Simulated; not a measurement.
## 1T-CrTe2 monolayer in a perpendicular field

Aim: how the 1T-CrTe2 monolayer screens a field along its normal, and what the field does to its bands. A positive field points along +c.

Main program and level: unnamed code; plane-wave DFT, PBE-D3(BJ), built-in PAW.

**1. Set-up**

The cell holds 3 atoms: 2 Te and 1 Cr. Cell: a = 3.690 Å, b = 3.690 Å, c = 37.355 Å, α = 90.0°, β = 90.0°, γ = 120.0°. Vacuum lies along c.

**2. Relaxation**

The starting cell is a guess, so the in-plane lattice and the atoms are relaxed first, with the slab cut off from its images along the normal.

File input.yaml:

```yaml
crystal:
  lattice:
    - [3.69, 0.0, 0.0]
    - [-1.845, 3.19563374, 0.0]
    - [0.0, 0.0, 37.3553769996]
  atoms:
    - { symbol: Te, position: [0.6666666667, 0.3333333333, 0.4577654242] }
    - { symbol: Cr, position: [0.0, 0.0, 0.5], spin: 3.0 }
    - { symbol: Te, position: [0.3333333333, 0.6666666667, 0.5422345758] }
  periodic: [true, true, false]
magnetization:
  spin_polarized: true
kpoints:
  mp_grid: { grid: [12, 12, 1] }
hamiltonian:
  xc: pbe
  dispersion: d3bj
scf:
  occupations: { method: fermi_dirac, width: 0.05 }
  convergence: { dr2_threshold: 1.0e-09 }
relax:
  f_tol: 0.004
  max_steps: 90
  cell: {}
output:
  write_potential: true
  write_density: true
  volumetric_format: npy
```

Command:

```
dft run input.yaml --threads 2 --pin off --max-ram 3072MiB --backend cpu --events-out ev --progress --plain --runs-dir out
```

Numbers of over 12 decimals in the logs are rounded to 6 here.

The program printed:

```text
Warning: relax.cell: scf.convergence.dr2_threshold = 1e-9 eV is looser than the 1.73346332525e-10 eV advised for a relaxation that steers and ends on the stress (1e-10 eV for each atom of the cell: 3, times the square of relax.cell.stress_2d_tol = 0.05 N/m over 13.2 Å (the atoms' height at the walk's start and 5 Å past either face), 3.801e-2 GPa, over a crystal's default 0.05). What an SCF threshold leaves in a stress goes as its square root, and in the free energy as the threshold itself, and one threshold admits the most on a small cell: [figures from the program's tests cut] Set scf.convergence.dr2_threshold to 1.73346332525e-10 eV or tighter. [rest of the remark cut]
Engine: dft, x86_64-unknown-linux-gnu
Pseudopotentials: kind: paw
Pseudopotential: Te, paw, valence charge 16, recommended cutoff 420 eV (normal), Te.paw
Pseudopotential: Cr, paw, valence charge 14, recommended cutoff 420 eV (normal), Cr.paw
Functional definition: PBE
  parameter kappa = 0.804
  parameter beta = 0.066725
  exchange = pbe_x(kappa = kappa, mu = beta*pi^2/3)
  correlation = pbe_c(beta = beta)
Crystal: 3 atoms, lattice volume = 440.490 Å³
Basis set: ecut = 420 eV, 8669 PW (Γ), exchange–correlation on 50×50×500 points (8 copies of the dense FFT grid, shifted against one another)
Bands: 30, of which v1, the nominal top of the filled ones, is band 23 counted from 1 (22 counted from 0)
Symmetry: 12 space group operations
Space group: P-3m1 (ITA 164), of the structure as read, at distance tolerance 7.6e-5 Å
Magnetic group: BNS 164.85 (UNI 1315), of the structure as read, at distance tolerance 7.6e-5 Å
k-points: 19 of 144
Non-local potential: Te, projectors of the file, l = 0: 2, l = 1: 2, l = 2: 2, l = 3: 2
Non-local potential: Cr, projectors of the file, l = 0: 3, l = 1: 2, l = 2: 3, l = 3: 1
PAW form: soft (Blöchl's): semilocal exchange-correlation on the pseudo side does not see the compensation charge
PAW one-centre angular grid: Te, 590 points (default); XC on 64 Gauss nodes
PAW one-centre angular grid: Cr, 590 points (default); XC on 64 Gauss nodes
Initial density: superposition of atomic densities (neutral atoms: chi_scale 0, normalization atom)
Starting moments: Σ|m| = 3 μB on 1 of 3 sites
Initial wavefunctions: pseudopotential atomic-orbital guess
Functional: x = pbe(κ = 0.804, μ = 0.219515), c = pbe(β = 0.066725)
SCF iter   1: F=—  HF=-17340.025805 eV  |F-HF|=—  |Δ(HF+E_count)|=         —  Δρ=1.88e-2 (↑1.88e-2 ↓1.28e-2)  dr2=4.27e0  dr2_m=1.31e-1  M=2.265 μB ∫|m|=2.938 μB  β_m=0.30  ethr=3.10e-3  ⟨swp⟩=17.4  Hψ=8566  notcnv=0
Mixer restart at iter 1: flushing history
preconditioner: auto → LDOS  [metal: Δε(μ)=0.008 eV  Ē_g=8.097 eV  σ=0.050 eV  W_gap=0.04  n_scr=22 (ndim 8)  ℏωp=7.5 eV  f_vac=0.796  D(μ)=2.72/eV (n_scr^D=12)]
spin=Collinear: LDOS preconditioning applied to the charge; magnetization (m = ρ↑ − ρ↓) channel mixes plain (no charge-response kernel on spin).
SCF iter   2: F=—  HF=-17339.343719 eV  |F-HF|=—  |Δ(HF+E_count)|=   6.82e-1  Δρ=8.91e-3 (↑8.91e-3 ↓8.91e-3)  dr2=1.40e0  dr2_m=4.96e-2  M=2.330 μB ∫|m|=3.015 μB  β_m=0.46  ethr=3.10e-3  ⟨swp⟩=3.4  Hψ=2382  notcnv=0  defer=68
SCF iter   3: F=—  HF=-17339.196366 eV  |F-HF|=—  |Δ(HF+E_count)|=   1.47e-1  Δρ=3.40e-3 (↑1.95e-3 ↓3.40e-3)  dr2=5.06e-2  dr2_m=2.03e-2  M=2.355 μB ∫|m|=3.109 μB  β_m=0.59  ethr=3.04e-3  ⟨swp⟩=3.0  Hψ=1768  notcnv=0  defer=68
SCF iter   4: F=—  HF=-17339.220180 eV  |F-HF|=—  |Δ(HF+E_count)|=         —  Δρ=1.57e-3 (↑1.57e-3 ↓1.25e-3)  dr2=3.06e-3  dr2_m=7.33e-3  M=2.362 μB ∫|m|=3.209 μB  β_m=0.59  ethr=1.10e-4  ⟨swp⟩=3.7  Hψ=2880  notcnv=0  defer=75
SCF iter   5: F=—  HF=-17339.221435 eV  |F-HF|=—  |Δ(HF+E_count)|=   1.26e-3  Δρ=6.08e-4 (↑6.08e-4 ↓4.89e-4)  dr2=3.77e-4  dr2_m=1.17e-3  M=2.361 μB ∫|m|=3.218 μB  β_m=0.77  ethr=6.66e-6  ⟨swp⟩=3.2  Hψ=2446  notcnv=0  defer=75
SCF iter   6: F=—  HF=-17339.221384 eV  |F-HF|=—  |Δ(HF+E_count)|=   5.07e-5  Δρ=8.35e-5 (↑8.35e-5 ↓4.01e-5)  dr2=6.45e-5  dr2_m=5.70e-6  M=2.361 μB ∫|m|=3.224 μB  β_m=0.78  ethr=8.20e-7  ⟨swp⟩=3.9  Hψ=2646  notcnv=0  defer=76
SCF iter   7: F=—  HF=-17339.221401 eV  |F-HF|=—  |Δ(HF+E_count)|=   1.73e-5  Δρ=1.21e-5 (↑6.57e-6 ↓1.21e-5)  dr2=4.35e-7  dr2_m=1.49e-7  M=2.361 μB ∫|m|=3.223 μB  β_m=0.81  ethr=1.40e-7  ⟨swp⟩=3.3  Hψ=2032  notcnv=0  defer=76
SCF iter   8: F=—  HF=-17339.221405 eV  |F-HF|=—  |Δ(HF+E_count)|=   3.35e-6  Δρ=2.47e-6 (↑2.32e-6 ↓2.47e-6)  dr2=8.28e-8  dr2_m=4.22e-9  M=2.361 μB ∫|m|=3.223 μB  β_m=0.76  ethr=9.46e-10  ⟨swp⟩=3.8  Hψ=2562  notcnv=0  defer=76
SCF iter   9: F=—  HF=-17339.221405 eV  |F-HF|=—  |Δ(HF+E_count)|=   2.97e-8  Δρ=1.07e-6 (↑6.62e-7 ↓1.07e-6)  dr2=3.08e-9  dr2_m=2.36e-9  M=2.361 μB ∫|m|=3.224 μB  β_m=0.77  ethr=1.80e-10  ⟨swp⟩=3.0  Hψ=2190  notcnv=0  defer=76
SCF iter  10: F=-17339.221405 eV  HF=-17339.221405 eV  |F-HF|=4.77e-9  |Δ(HF+E_count)|=   9.84e-9  Δρ=1.88e-7 (↑1.88e-7 ↓1.34e-7)  dr2=1.37e-10  dr2_m=6.60e-11  M=2.361 μB ∫|m|=3.224 μB  ethr=2.17e-12  ⟨swp⟩=9.1  Hψ=8354  notcnv=0
SCF 1 converged in 10 iterations: F = -17339.221405 eV  dr2 = 1.37e-10
  greatest PAW one-centre occupation: 1.000 electrons in one spin orbital (limit 2), on the Cr atom at site 1 (counted from 0), in its partial waves of l = 0
relax step   1: F+E_penalty+E_count = -17339.22140486 eV  Δ(F+E_penalty+E_count) = +0.000e0 eV  max|allowed force component| = 5.511e-1 eV/Å  Δτ_max = 0.0000 Å  P = +0.283 N/m  Ω = 440.490 Å³  fix = [c, alpha, beta]  reactions: c +0.000 N/m  (10 SCF iters, accepted)
Crystal: 3 atoms, lattice volume = 427.865 Å³
Basis set: ecut = 420 eV, 8201 PW (Γ), exchange–correlation on 50×50×500 points (8 copies of the dense FFT grid, shifted against one another)
Initial density: handed on by an earlier stage of this run
Starting moments: Σ|m| = 3 μB on 1 of 3 sites; this step starts from the density that it was given
Initial wavefunctions: those handed on with the density
iter 1 solved again at ethr=6.88e-5 eV; its pass at ethr=3.10e-3 eV (dr2=3.16e-2 eV) is discarded
SCF iter   1: F=—  HF=-17339.197167 eV  |F-HF|=—  |Δ(HF+E_count)|=         —  Δρ=2.97e-3 (↑2.97e-3 ↓2.81e-3)  dr2=3.18e-2  dr2_m=2.16e-2  M=2.472 μB ∫|m|=3.415 μB  β_m=0.30  ethr=6.88e-5  ⟨swp⟩=3.1  Hψ=8963  notcnv=0
preconditioner: auto → LDOS  [metal: Δε(μ)=0.034 eV  Ē_g=7.511 eV  σ=0.050 eV  W_gap=0.17  n_scr=22 (ndim 8)  ℏωp=7.6 eV  f_vac=0.789  D(μ)=2.01/eV (n_scr^D=10)]
spin=Collinear: LDOS preconditioning applied to the charge; magnetization (m = ρ↑ − ρ↓) channel mixes plain (no charge-response kernel on spin).
[...]
SCF 3 converged in 9 iterations: F = -17339.267779 eV  dr2 = 2.34e-11
relax step   3: F+E_penalty+E_count = -17339.26777912 eV  Δ(F+E_penalty+E_count) = -4.637e-2 eV  max|allowed force component| = 3.915e-2 eV/Å  Δτ_max = 0.0886 Å  P = -0.586 N/m  Ω = 432.242 Å³  energy of the carried Pulay correction = +3.097e-4 eV  fix = [c, alpha, beta]  reactions: c -0.000 N/m  (9 SCF iters, accepted)
[...]
relax step   4: F+E_penalty+E_count = -17339.27046103 eV  Δ(F+E_penalty+E_count) = -2.682e-3 eV  max|allowed force component| = 1.994e-2 eV/Å  Δτ_max = 0.0060 Å  P = -0.258 N/m  Ω = 428.168 Å³  energy of the carried Pulay correction = +4.648e-4 eV  fix = [c, alpha, beta]  reactions: c -0.000 N/m  (8 SCF iters, accepted)
[...]
relax step   5: F+E_penalty+E_count = -17339.27111920 eV  Δ(F+E_penalty+E_count) = -6.582e-4 eV  max|allowed force component| = 2.348e-4 eV/Å  Δτ_max = 0.0030 Å  P = -0.021 N/m  Ω = 425.521 Å³  energy of the carried Pulay correction = +5.664e-4 eV  fix = [c, alpha, beta]  reactions: c -0.000 N/m  (8 SCF iters, accepted)
Initial wavefunctions: pseudopotential atomic-orbital guess (no wavefunctions were taken with the density)
iter 1 solved again at ethr=6.74e-7 eV; its pass at ethr=3.10e-3 eV (dr2=3.10e-4 eV) is discarded
SCF iter   1: F=—  HF=-17339.270617 eV  |F-HF|=—  |Δ(HF+E_count)|=         —  Δρ=8.60e-6 (↑7.53e-6 ↓8.60e-6)  dr2=2.23e-7  dr2_m=4.39e-8  M=2.400 μB ∫|m|=3.276 μB  β_m=0.65  ethr=6.74e-7  ⟨swp⟩=5.6  Hψ=12794  notcnv=0
eigensolver tolerance schedule: the retry pair's looser diagonalisation over-reported the residual by 1389.93 of it (diagonalisation noise at 0.43 of the residual, at the tolerance the schedule requests for it); recorded, not acted on — ethr = c·dr2/N_el stays at c = 1.0e-1
preconditioner: auto → LDOS  [metal: Δε(μ)=0.026 eV  Ē_g=7.672 eV  σ=0.050 eV  W_gap=0.13  n_scr=16 (ndim 8)  ℏωp=7.6 eV  f_vac=0.794  D(μ)=1.89/eV (n_scr^D=10)]
spin=Collinear: LDOS preconditioning applied to the charge; magnetization (m = ρ↑ − ρ↓) channel mixes plain (no charge-response kernel on spin).
SCF iter   2: F=—  HF=-17339.270588 eV  |F-HF|=—  |Δ(HF+E_count)|=   2.93e-5  Δρ=3.08e-6 (↑2.69e-6 ↓3.08e-6)  dr2=4.73e-8  dr2_m=4.53e-9  M=2.400 μB ∫|m|=3.276 μB  β_m=0.54  ethr=4.85e-10  ⟨swp⟩=4.6  Hψ=3209  notcnv=0
SCF iter   3: F=—  HF=-17339.270588 eV  |F-HF|=—  |Δ(HF+E_count)|=   3.88e-8  Δρ=1.15e-6 (↑9.28e-7 ↓1.15e-6)  dr2=5.49e-9  dr2_m=1.27e-9  M=2.400 μB ∫|m|=3.276 μB  β_m=0.62  ethr=1.03e-10  ⟨swp⟩=3.0  Hψ=1866  notcnv=0
SCF iter   4: F=—  HF=-17339.270588 eV  |F-HF|=—  |Δ(HF+E_count)|=   2.48e-8  Δρ=3.00e-7 (↑2.87e-7 ↓3.00e-7)  dr2=2.93e-10  dr2_m=2.09e-10  M=2.400 μB ∫|m|=3.276 μB  β_m=0.68  ethr=1.19e-11  ⟨swp⟩=2.9  Hψ=2221  notcnv=0
iter 5 met the thresholds in force, and the SCF goes on: an eigenvalue changes by 3.26 meV, over its tolerance of 0.05 meV (output.eigenvalues, Limitations)
SCF iter   5: F=-17339.270588 eV  HF=-17339.270588 eV  |F-HF|=2.08e-9  |Δ(HF+E_count)|=   5.80e-9  Δρ=1.74e-7 (↑1.74e-7 ↓8.90e-8)  dr2=1.23e-10  dr2_m=4.45e-11  M=2.400 μB ∫|m|=3.276 μB  β_m=0.74  ethr=1.00e-12  ⟨swp⟩=13.7  Hψ=8815  notcnv=0
SCF iter   6: F=-17339.270588 eV  HF=-17339.270588 eV  |F-HF|=9.82e-11  |Δ(HF+E_count)|=   1.98e-9  Δρ=4.58e-8 (↑4.58e-8 ↓4.12e-8)  dr2=4.43e-11  dr2_m=1.82e-13  M=2.400 μB ∫|m|=3.276 μB  ethr=1.00e-12  ⟨swp⟩=7.9  Hψ=6332  notcnv=0
SCF 6 converged in 6 iterations: F = -17339.270588 eV  dr2 = 4.43e-11
relax step   6: F+E_penalty+E_count = -17339.27058781 eV  Δ(F+E_penalty+E_count) = +5.314e-4 eV  max|allowed force component| = 1.516e-4 eV/Å  Δτ_max = 0.0000 Å  P = -0.022 N/m  Ω = 425.521 Å³  fix = [c, alpha, beta]  reactions: c -0.000 N/m  stress off target by 2.20e-2 N/m on what of the cell is left free  SCF on the basis re-selected at this cell (its energy is not comparable with the rows above)  (6 SCF iters)
basis re-selected at this cell: Δ(F+E_penalty+E_count) = +5.314e-4 eV, ΔP = -0.001 N/m vs the last step (what re-selecting the basis moved, of the pressure what is left beyond the Pulay correction that the steps carried, after the strain that the cell walked since its last selection, with what the two solves' SCF thresholds leave and, on support functions, any second-order correction that the steps lacked; it is no m [...]
WARN: The output density's exchange-correlation potential varies sharply where the density is thin. Do not read a vacuum level from v_tot or v_xc, or from such a field of the output density. On a cell that repeats whose density bears no net charge and no dipole along the vacuum's axis use v_es (v_loc + v_h of the components); under efield.dipole_correction with no amplitude use v_es + v_field, which holds any externa [...]
SCF converged after 6 iterations
an eigenvalue changed by more than its tolerance at an iteration that met the thresholds in force, so the SCF went on 1 time: the last check found none over its tolerance
Magnetization: 2.3999 μB (24.2000 up, 21.8000 down)
Absolute magnetization: 3.2801 μB (∫|ρ↑−ρ↓|, with the PAW one-centre terms)
Spin contamination: 0.2362 ħ² per cell (⟨S²⟩ above its minimum at these occupations)
Per-site moments (μB) at R_I (Å): [(-0.130640, 1.106170), (2.607561, 1.106170), (-0.130640, 1.106170)]
Free energy (F): -17339.270588 eV
Harris-Foulkes:  -17339.270588 eV  (|F-HF|=9.82e-11)
Internal energy: -17339.255305 eV  (E = F + TS)
E sigma→0 (E₀):  -17339.262947 eV
Entropy (-TS):   -0.015282 eV (-5.094 meV/atom)
Fermi energy:    -5.022201 eV
--- Per-component energies (eV) ---
  E_band       = -1428.658066
  E_kinetic    = 703.938610
  E_local      = -132192.628941  (includes V_loc(G=0)·N_el)
  E_nonlocal   = -537.518922
  E_hartree    = 65993.394724
  E_xc         = -387.319897
  E_vxc        = -385.098935  (∫ρ·V_xc dr)
  E_paw        = -10523.083961  (= ΣΔE_a)
  E_vpaw       = -1004.140020  (= ΣTr[D̂ρ^β])
  E_aug_tail   = -0.000024  (compensation charges beyond the density's cutoff)
  E_ewald      = 59605.110529
  E_disp       = -1.147423  (pairwise vdW)
  E_smearing   = -0.015282  (= −TS)
  E_closure    = -0.000000  (closes the sum)
  Σ components = -17339.270588   (vs F -17339.270588, Δ=0.00e0)
--- Forces (eV/Å), atoms counted from 1 ---
  atom   1  Te     0.00000000    -0.00000000     0.00015160
  atom   2  Cr    -0.00000000    -0.00000000     0.00000000
  atom   3  Te    -0.00000000     0.00000000    -0.00015160
  max |Σ_I F_I| component: 2.31e-18 eV/Å
--- 2D stress c σ (N/m, compression-positive) ---
       -0.021953      -0.000000      -0.000000
       -0.000000      -0.021953      -0.000000
       -0.000000      -0.000000      -0.000000
  P = ½ c Tr σ = -0.0220 N/m
--- Band table (eV; the first three rows and the last of 38) ---
  k-point 0 ↑: bands = [... 19 lower, -6.3325, -6.0993, -6.0993, -5.9952, -3.2676, -3.2676, -1.7763, -1.7763, ... 3 higher]
  k-point 1 ↑: bands = [... 19 lower, -6.3241, -6.1560, -6.0460, -5.9738, -3.7633, -3.3713, -2.3607, -1.9051, ... 3 higher]
  k-point 2 ↑: bands = [... 19 lower, -6.7144, -6.2823, -6.1314, -5.7613, -4.5808, -3.6835, -3.2565, -2.1442, ... 3 higher]
  k-point 18 ↓: bands = [... 19 lower, -7.9289, -6.6869, -6.6869, -2.9747, -2.9011, -2.9011, -2.3562, -2.3562, ... 3 higher]
  the weakly bound empty levels are not read free of the cell's end (no_gap_told)
--- Relaxed structure (5 steps of the walk, 4 accepted, 1 SCFs on fresh bases) ---
  F+E_penalty+E_count = -17339.27058781 eV   max|allowed force component| = 1.516e-4 eV/Å   (the final SCF, on the basis selected at the relaxed cell)
  cell:  # Å, volume = 425.5212 Å³
    - [3.626759, 0, 0]
    - [-1.813380, 3.140866, 0]
    - [0, 0, 37.3553769996]
  atoms:
    - { symbol: Te, position: [0.666667, 0.333333, 0.455152] }
    - { symbol: Cr, position: [0, 0, 0.5] }
    - { symbol: Te, position: [0.333333, 0.666667, 0.544848] }
```

Elapsed: 95 s, on 2 threads of Intel Xeon Platinum 8488C (Sapphire Rapids), shared host; peak memory 0.96 GiB.

Relaxation path:

```
step  energy less that of the first step (eV)  largest force component (eV/Å)  volume (Å³)
   1                                   0.0000                          0.5511       440.49
   2                                   0.0065                          0.5980       427.87
   3                                  -0.0464                          0.0391       432.24
   4                                  -0.0491                          0.0199       428.17
   5                                  -0.0497                          0.0002       425.52
  6*                                  -0.0492                          0.0002       425.52
```

Relaxation steps marked * repeat the geometry before them on a plane-wave basis chosen anew for their cell, so energy and pressure can jump there. Relaxation step 2 was tried and not accepted.

The run keeps the 12 symmetry operations that it works with, so distortions that break them were not tested.

```
cell as run  before  after  change
      a (Å)   3.690  3.627  -1.7 %
      b (Å)   3.690  3.627  -1.7 %
```

The atoms that moved most (Å, along periodic axes as changes of fractional coordinates times the final cell, across vacuum about the mean position):

```
atom     dx     dy      dz  length
 Te3  0.000  0.000   0.098   0.098
 Te1  0.000  0.000  -0.098   0.098
```

Final coordinates:

```xyz
3
Lattice="3.6268 0.0000 0.0000 -1.8134 3.1409 0.0000 0.0000 0.0000 37.3554" Properties=species:S:1:pos:R:3
Te    1.8134    1.0470   17.0024
Cr    0.0000    0.0000   18.6777
Te    0.0000    2.0939   20.3530
```

This step gave:

```
energy at zero smearing : -17339.2629 eV
total moment            : 2.400 μB
site moments            : -0.1306, 2.608, -0.1306 μB
```

Site moment by atom:

```
atom  site moment (μB)
 Te1             -0.13
 Cr2              2.61
 Te3             -0.13
```

The lattice constant a goes from 3.690 to 3.627 Å.

(Part 1 of 3 ends here.)

[Logs are printed without paths, hosts, clocks, repeated set-up lines and the standing remarks that a program may print on its own settings, such as how far it seeks lower states.]

[Hosts, paths, dates, database ids (printed as entryN), source tags and the programs' standing remarks are cut or masked in the printed files.]

[Maps of the electrostatic potential energy from the program leave out the sawtooth potential of an applied field or a dipole correction, so their vacuum need not be flat; planar profiles and work functions include it.]
